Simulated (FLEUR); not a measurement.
# KNiF3: which magnetic order is lowest

Wanted: the moments of KNiF3 and the energy of each order that was tried.

Method: LDA (VWN) with U = 6 eV on Ni d; all-electron FLAPW, Dirac cores, scalar-relativistic bands, in FLEUR MaX-R8.1.

The database entry behind the starting cell differs from later determinations by our own check (about 0.35 % short), so it need not match the best structure at ambient conditions.

### 1. Starting point

It takes space group Pm-3m (No. 221, cubic). Conventional cell: a = 4.000 Å, b = 4.000 Å, c = 4.000 Å, α = 90.00°, β = 90.00°, γ = 90.00°. Nearest to K lie 12 F at 2.83 Å. Ni has 6 F at 2.00 Å nearest. Nearest to F lie 2 Ni at 2.00 Å and 4 K at 2.83 Å. Farther neighbours and most contacts between anions are not listed.

As a file:

```cif
data_structure
_symmetry_space_group_name_H-M 'P 1'
_symmetry_Int_Tables_number 1
_cell_length_a 4.0000
_cell_length_b 4.0000
_cell_length_c 4.0000
_cell_angle_alpha 90.000
_cell_angle_beta 90.000
_cell_angle_gamma 90.000
_cell_volume 64.00
loop_
_atom_site_label
_atom_site_type_symbol
_atom_site_fract_x
_atom_site_fract_y
_atom_site_fract_z
_atom_site_occupancy
K1 K 0.00000 0.00000 0.00000 1
Ni2 Ni 0.50000 0.50000 0.50000 1
F3 F 0.50000 0.50000 0.00000 1
F4 F 0.00000 0.50000 0.50000 1
F5 F 0.50000 0.00000 0.50000 1
```

### 2. Order 1, typed as ferro +

The parallel start comes first: it shows whether parallel moments hold. The U counters the self-interaction that shrinks the moments of a localised shell.

inpgen writes inp.xml from crystal.txt; cutoffs, mixing, functional, smearing and local orbitals are then set in the file. The k list default-1 (kpts.xml, not shown) is a Γ-centred 6×6×6 mesh; where the ranks do not divide the number of points, some are split in two of half the weight.

inp.xml reads:

```
<?xml version="1.0" encoding="UTF-8" standalone="no"?>
<fleurInput fleurInputVersion="0.39">
   <comment>
      KNiF3
   </comment>
   <calculationSetup>
      <cutoffs Kmax="4.4" Gmax="13.2" GmaxXC="13.2" numbands="0"/>
      <scfLoop itmax="130" minDistance="0.0001" maxIterBroyd="15" imix="Anderson" alpha="0.05" precondParam="0.0" spinf="2.0" sdNocoIR="T"/>
      <coreElectrons ctail="T" frcor="F" kcrel="0" coretail_lmax="0"/>
      <xcFunctional name="vwn" relativisticCorrections="F"/>
      <magnetism jspins="2"/>
      <soc l_soc="F" theta="0.0" phi="0.0" spav="F"/>
      <expertModes spex="0" secvar="F"/>
      <geometryOptimization l_f="F" forcealpha="1.0" forcemix="BFGS" epsdisp="0.00001" epsforce="0.00001"/>
      <ldaU l_linMix="F" mixParam="0.05" spinf="1.0"/>
   </calculationSetup>
   <cell>
      <bzIntegration valenceElectrons="48.0" mode="hist" fermiSmearingEnergy="0.00183747">
         <kPointListSelection listName="default-1"/>
         <xi:include xmlns:xi="http://www.w3.org/2001/XInclude" href="kpts.xml"> </xi:include>
      </bzIntegration>
      <xi:include xmlns:xi="http://www.w3.org/2001/XInclude" href="sym.xml"> </xi:include>
      <bulkLattice scale="1.0">
         <bravaisMatrix>
            <row-1>    7.5589044983999996     0.0000000000000000     0.0000000000000000</row-1>
            <row-2>    0.0000000000000000     7.5589044983999996     0.0000000000000000</row-2>
            <row-3>    0.0000000000000000     0.0000000000000000     7.5589044983999996</row-3>
         </bravaisMatrix>
      </bulkLattice>
   </cell>
   <atomSpecies>
      <species name="Potassium (K)" element="K" atomicNumber="19">
         <mtSphere radius="2.8" gridPoints="925" logIncrement="0.013"/>
         <atomicCutoffs lmax="10" lnonsphr="8"/>
         <electronConfig flipSpins="F">
            <coreConfig>(1s1/2) (2s1/2) (2p1/2) (2p3/2)</coreConfig>
            <valenceConfig>(3s1/2) (3p1/2) (3p3/2) (4s1/2)</valenceConfig>
            <stateOccupation state="(4s1/2)" spinUp="0.500000" spinDown="0.500000"/>
         </electronConfig>
         <energyParameters s="4" p="4" d="3" f="4"/>
         <lo type="SCLO" l="0" n="3" eDeriv="0"/>
         <lo type="SCLO" l="1" n="3" eDeriv="0"/>
      </species>
      <species name="Nickel (Ni2.002" element="Ni" atomicNumber="28">
         <mtSphere radius="2.35" gridPoints="777" logIncrement="0.016"/>
         <atomicCutoffs lmax="8" lnonsphr="6"/>
         <electronConfig flipSpins="F">
            <coreConfig>(1s1/2) (2s1/2) (2p1/2) (2p3/2)</coreConfig>
            <valenceConfig>(3s1/2) (3p1/2) (3p3/2) (4s1/2) (3d3/2) (3d5/2)</valenceConfig>
            <stateOccupation state="(3d3/2)" spinUp="2.0" spinDown="1.2"/>
            <stateOccupation state="(3d5/2)" spinUp="3.0" spinDown="1.8"/>
         </electronConfig>
         <energyParameters s="4" p="4" d="3" f="4"/>
         <ldaU l="2" U="6.0" J="0.0" l_amf="F"/>
         <lo type="SCLO" l="0" n="3" eDeriv="0"/>
         <lo type="SCLO" l="1" n="3" eDeriv="0"/>
      </species>
      <species name="Fluorine (F)" element="F" atomicNumber="9">
         <mtSphere radius="1.33" gridPoints="441" logIncrement="0.024"/>
         <atomicCutoffs lmax="6" lnonsphr="4"/>
         <electronConfig flipSpins="F">
            <coreConfig>(1s1/2)</coreConfig>
            <valenceConfig>(2s1/2) (2p1/2) (2p3/2)</valenceConfig>
            <stateOccupation state="(2p1/2)" spinUp="0.833333" spinDown="0.833333"/>
            <stateOccupation state="(2p3/2)" spinUp="1.666667" spinDown="1.666667"/>
         </electronConfig>
         <energyParameters s="2" p="2" d="3" f="4"/>
      </species>
   </atomSpecies>
   <atomGroups>
      <atomGroup species="Potassium (K)">
         <relPos label="                   1">.0000000000 .0000000000 .0000000000</relPos>
         <force calculate="T" relaxXYZ="TTT"/>
      </atomGroup>
      <atomGroup species="Nickel (Ni2.002">
         <relPos label="                   2">1.000/2.000 1.000/2.000 1.000/2.000</relPos>
         <force calculate="T" relaxXYZ="TTT"/>
      </atomGroup>
      <atomGroup species="Fluorine (F)">
         <relPos label="                   3">1.000/2.000 1.000/2.000 .0000000000</relPos>
         <relPos label="                   4">.0000000000 1.000/2.000 1.000/2.000</relPos>
         <relPos label="                   5">1.000/2.000 .0000000000 1.000/2.000</relPos>
         <force calculate="T" relaxXYZ="TTT"/>
      </atomGroup>
   </atomGroups>
   <output dos="F" band="F" slice="F">
      <bandDOS minEnergy="-.5*Htr" maxEnergy="0.5*Htr" sigma="0.015" storeEVData="T"/>
      <plotting iplot="0" polar="F">
         <plot TwoD="T" vec1="  1.0  0.0  0.0" vec2="  0.0  1.0  0.0" vec3="  0.0  0.0  1.0" zero="  0.0  0.0  0.0" file="plot"/>
      </plotting>
      <moessbauerParams electricFieldGradient="F" isomerShift="F" coreHyperfine="F" valenceHyperfine="F"/>
   </output>
</fleurInput>
```

crystal.txt reads:

```
KNiF3
&input film=F cartesian=F /
4.00000000000  0.00000000000  0.00000000000
0.00000000000  4.00000000000  0.00000000000
0.00000000000  0.00000000000  4.00000000000
1.8897261246
1.0 1.0 1.0

5
19 0.00000000000  0.00000000000  0.00000000000
28 0.50000000000  0.50000000000  0.50000000000 : 2.002
9 0.50000000000  0.50000000000  0.00000000000
9 0.00000000000  0.50000000000  0.50000000000
9 0.50000000000  0.00000000000  0.50000000000

&kpt div1=6 div2=6 div3=6 gamma=T /
```

Started as:

```console
OMP_NUM_THREADS=1 inpgen -f crystal.txt > inpgen.log  # inp.xml is then edited as shown
OMP_NUM_THREADS=1 mpirun -n 4 fleur_MPI > fleur.log
```

Log:

```text
Welcome to FLEUR        (www.flapw.de)
      MaX-Release 8.1          (www.max-centre.eu)

 ========== k-point set info ==========
 Selected k-point list: default-1
 k-point list type: mesh
 6 x 6 x 6
 Number of k points: 20

 ------------Calculation Setup---------------------------
 Number of MPI-tasks      :            4
 Number of PE/node        :            4
 Number of OMP-threads    :            1
 k-points in parallel     :            4
 pe's per k-point         :            1
 No of k-point loops      :            5
 Eigenvalue solver        :       lapack
 Number of basis functions:          662
 Approximate size of matrices (H+S) per k-point:         0.007 GB
 --------------------------------------------------------
 no density matrix found ... skipping LDA+U
 Reset of history
 Iteration:     1   Distance:      19.39224948 me/bohr^3
 Iteration:     2   Distance:      22.21213201 me/bohr^3
 Iteration:     3   Distance:      20.76289025 me/bohr^3
 Iteration:     4   Distance:      12.33971894 me/bohr^3
 Iteration:     5   Distance:       7.08784131 me/bohr^3
 Iteration:     6   Distance:       2.56544329 me/bohr^3
 Iteration:     7   Distance:       0.74104559 me/bohr^3
 Iteration:     8   Distance:       0.68103176 me/bohr^3
 Iteration:     9   Distance:       0.06940058 me/bohr^3
 Iteration:    10   Distance:       0.05518843 me/bohr^3
 Iteration:    11   Distance:       0.02717389 me/bohr^3
 Iteration:    12   Distance:       0.01070967 me/bohr^3
 Iteration:    13   Distance:       0.00219369 me/bohr^3
 Iteration:    14   Distance:       0.00065122 me/bohr^3
 Iteration:    15   Distance:       0.00035478 me/bohr^3
 Iteration:    16   Distance:       0.00004961 me/bohr^3

 ********************************************************************
 Run finished successfully
 Stop message:
   all done
 ********************************************************************

--- out.xml (last complete iteration) ---
<iteration numberForCurrentRun="   16" overallNumber="   16">
         [... left out ...]
         <bandgap value="3.7908774452" units="eV"/>
         <sumValenceSingleParticleEnergies value="-20.8185740117" units="Htr"/>
         <FermiEnergy value="0.2426783584" units="Htr"/>
         <valenceDensity>
            <mtCharges spin="1">
               <mtCharge atomType="1" total="3.9893582" s="1.0080666" p="2.9284652" d="0.0394777" f="0.0092747"/>
               <mtCharge atomType="2" total="9.3900426" s="1.1531139" p="3.1925267" d="4.9738173" f="0.0469165"/>
               <mtCharge atomType="3" total="2.7117921" s="0.7706564" p="1.9396707" d="0.0012208" f="0.0001982"/>
            </mtCharges>
            <mtCharges spin="2">
               <mtCharge atomType="1" total="3.9903964" s="1.0082224" p="2.9286655" d="0.0399984" f="0.0094092"/>
               <mtCharge atomType="2" total="7.5485702" s="1.1409593" p="3.1806967" d="3.1584806" f="0.0458106"/>
               <mtCharge atomType="3" total="2.6641430" s="0.7658197" p="1.8974100" d="0.0007286" f="0.0001500"/>
            </mtCharges>
            <spinDependentCharge spin="1" total="25.0000000" interstitial="3.4852230" mtSpheres="21.5147770"/>
            <spinDependentCharge spin="2" total="23.0000000" interstitial="3.4686044" mtSpheres="19.5313956"/>
            <totalCharge value="48.0000000000"/>
         </valenceDensity>
         [... left out ...]
         <allElectronCharges>
            <spinDependentCharge spin="1" total="38.0000000" interstitial="3.4852227" mtSpheres="34.5147773"/>
            <spinDependentCharge spin="2" total="36.0000000" interstitial="3.4686042" mtSpheres="32.5313958"/>
            <totalCharge value="73.9999999952"/>
         </allElectronCharges>
         <magneticMomentsInMTSpheres units="muBohr">
            <globalMagMoment atomType="1" vec="0.00000   0.00000  -0.00104"/>
            <localMagMoment atomType="1" vec="0.00000   0.00000  -0.00104"/>
            <globalMagMoment atomType="2" vec="0.00000   0.00000   1.84147"/>
            <localMagMoment atomType="2" vec="0.00000   0.00000   1.84147"/>
            <globalMagMoment atomType="3" vec="0.00000   0.00000   0.04765"/>
            <localMagMoment atomType="3" vec="0.00000   0.00000   0.04765"/>
         </magneticMomentsInMTSpheres>
         <moessbauerParams unitsHFF="kG" unitsIS="e/bohr^3" unitsEFG="Htr/bohr^2">
         </moessbauerParams>
         <totalEnergy value="    -2417.1180868734" units="Htr">
            <sumOfEigenvalues value="    -1356.7242289490">
               <coreElectrons value="-1335.9056549373"/>
               <valenceElectrons value="-20.8185740117"/>
            </sumOfEigenvalues>
            <densityCoulombPotentialIntegral value="-3636.7442391451"/>
            <densityEffectivePotentialIntegral value="-3798.7696111763"/>
            <chargeDenXCDenIntegral value="-122.5361210033"/>
            <FockExchangeEnergyValence value="0.0000000000"/>
            <FockExchangeEnergyCore value="0.0000000000"/>
            <atomTypeDependentContributions atomType="1">
               <electronNucleiInteractionDifferentMTs value="713.6162644796"/>
               <MadelungTerm value="-7.4964212551"/>
            </atomTypeDependentContributions>
            <atomTypeDependentContributions atomType="2">
               <electronNucleiInteractionDifferentMTs value="1821.8092064419"/>
               <MadelungTerm value="-11.1512639019"/>
            </atomTypeDependentContributions>
            <atomTypeDependentContributions atomType="3">
               <electronNucleiInteractionDifferentMTs value="345.3761613572"/>
               <MadelungTerm value="-19.6673295346"/>
            </atomTypeDependentContributions>
            <dftUCorrection value="-0.8614184455"/>
            <tkbTimesEntropy value="0.0000000000"/>
            <freeEnergy value="-2417.1180868734"/>
            <extrapolationTo0K value="-2417.1180868734"/>
         </totalEnergy>
         <ldaUDensityMatrix>
            <densityMatrixFor spin="1" atomType="2" uIndex="1" l="2" U="6.00000000" J="0.00000000">
               (+0.99921,+0.00000) (+0.00000,+0.00000) (+0.00000,+0.00000) (+0.00000,+0.00000) (+0.02224,+0.00000)
               (+0.00000,+0.00000) (+0.97697,+0.00000) (+0.00000,+0.00000) (+0.00000,+0.00000) (+0.00000,+0.00000)
               (+0.00000,+0.00000) (+0.00000,+0.00000) (+1.02145,+0.00000) (+0.00000,+0.00000) (+0.00000,+0.00000)
               (+0.00000,+0.00000) (+0.00000,+0.00000) (+0.00000,+0.00000) (+0.97697,+0.00000) (+0.00000,+0.00000)
               (+0.02224,+0.00000) (+0.00000,+0.00000) (+0.00000,+0.00000) (+0.00000,+0.00000) (+0.99921,+0.00000)
            </densityMatrixFor>
            <densityMatrixFor spin="2" atomType="2" uIndex="1" l="2" U="6.00000000" J="0.00000000">
               (+0.54664,+0.00000) (+0.00000,+0.00000) (+0.00000,+0.00000) (+0.00000,+0.00000) (-0.42527,+0.00000)
               (+0.00000,+0.00000) (+0.97192,+0.00000) (+0.00000,+0.00000) (+0.00000,+0.00000) (+0.00000,+0.00000)
               (+0.00000,+0.00000) (+0.00000,+0.00000) (+0.12137,+0.00000) (+0.00000,+0.00000) (+0.00000,+0.00000)
               (+0.00000,+0.00000) (+0.00000,+0.00000) (+0.00000,+0.00000) (+0.97192,+0.00000) (+0.00000,+0.00000)
               (-0.42527,+0.00000) (+0.00000,+0.00000) (+0.00000,+0.00000) (+0.00000,+0.00000) (+0.54664,+0.00000)
            </densityMatrixFor>
         </ldaUDensityMatrix>
         <ldaUDensityMatrixConvergence>
            <distance spin="1" distance="0.000000"/>
            <distance spin="2" distance="0.000002"/>
         </ldaUDensityMatrixConvergence>
         <densityConvergence units="me/bohr^3">
            <chargeDensity spin="1" distance="0.0000336550"/>
            <chargeDensity spin="2" distance="0.0000245453"/>
            <overallChargeDensity distance="0.0000496063"/>
            <spinDensity distance="0.0000317723"/>
         </densityConvergence>
      </iteration>
```

Wall time 20 s (4 MPI ranks of Intel Xeon 6975P-C (Granite Rapids), shared host); peak memory 0.34 GiB.

Spin moment in the muffin-tin sphere by atom:

```tsv
atom	spin moment in the muffin-tin sphere (μB)
K1	0.00
Ni2	1.84
F3	0.05
F4	0.05
F5	0.05
```

Numbers from this step:

```
free energy                                                       : -65773.1339 eV
program's band gap on this mesh (in a metal only a level spacing) : 3.791 eV
magnetization                                                     : 2 μB
final state                                                       : ferromagnetic
```

After 16 cycles the largest moment stands at 1.84 μB.

(Continued in part 2 of 3.)

[Logs and program files are shortened in this print: banners, set-up blocks, solver, clock and traceback lines can be left out without a mark of their own.]

[Logs are printed without paths, hosts, clocks, repeated set-up lines and the standing remarks that a program may print on its own settings, such as how far it seeks lower states.]

[Hosts, paths, dates, database ids (printed as entryN), source tags and the programs' standing remarks are cut or masked in the printed files.]

[Where a cell is said to come from a database of computed structures, the database is the Materials Project.]
